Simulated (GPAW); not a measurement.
Computed results, one entry a study.

```cif
data_tisi2p4
_symmetry_space_group_name_H-M 'P 1'
_symmetry_Int_Tables_number 1
_cell_length_a 3.5565
_cell_length_b 3.5565
_cell_length_c 23.3715
_cell_angle_alpha 90.000
_cell_angle_beta 90.000
_cell_angle_gamma 120.000
_cell_volume 256.01
loop_
_atom_site_label
_atom_site_type_symbol
_atom_site_fract_x
_atom_site_fract_y
_atom_site_fract_z
_atom_site_occupancy
P1 P 0.00000 0.00000 0.29951 1
Si2 Si 0.33333 0.66667 0.34248 1
P3 P 0.33333 0.66667 0.43921 1
Ti4 Ti 0.00000 0.00000 0.50000 1
P5 P 0.33333 0.66667 0.56080 1
Si6 Si 0.33333 0.66667 0.65752 1
P7 P 0.00000 0.00000 0.70049 1
_calc_subject 'TiSi2P4 monolayer: work function by functional and basis'
_calc_method 'GPAW, PAW setups; slab in vacuum (and 2 further levels or steps)'
_calc_program 'GPAW 26.7.0'
_calc_settings_of_one_run 'mode pw, cutoff 400 eV, PBE, k mesh (9, 9), fermi-dirac smearing, smearing width 0.05 eV, nbands 200, dipole on, probe 4.8 Å, vac 7 Å'
_calc_cost '10 runs, 35 min in all on 1 thread of Arm Neoverse V1, shared host (the runs of this entry)'
_calc_notes 'The runs had no spin polarisation, so a magnetic state, which thin layers of d-metal atoms can have, wasn’t tested. The layer’s cell and atoms come from the relaxation; spin-orbit coupling and temperature are left out.'
_calc_work_function_upper_and_lower_face '5.549 and 5.562 eV'
_calc_dipole_along_the_normal '7.8e-4 e Å'
```

[Logs are printed without paths, hosts, clocks, repeated set-up lines and the standing remarks that a program may print on its own settings, such as how far it seeks lower states.]

[Hosts, paths, dates, database ids (printed as entryN), source tags and the programs' standing remarks are cut or masked in the printed files.]
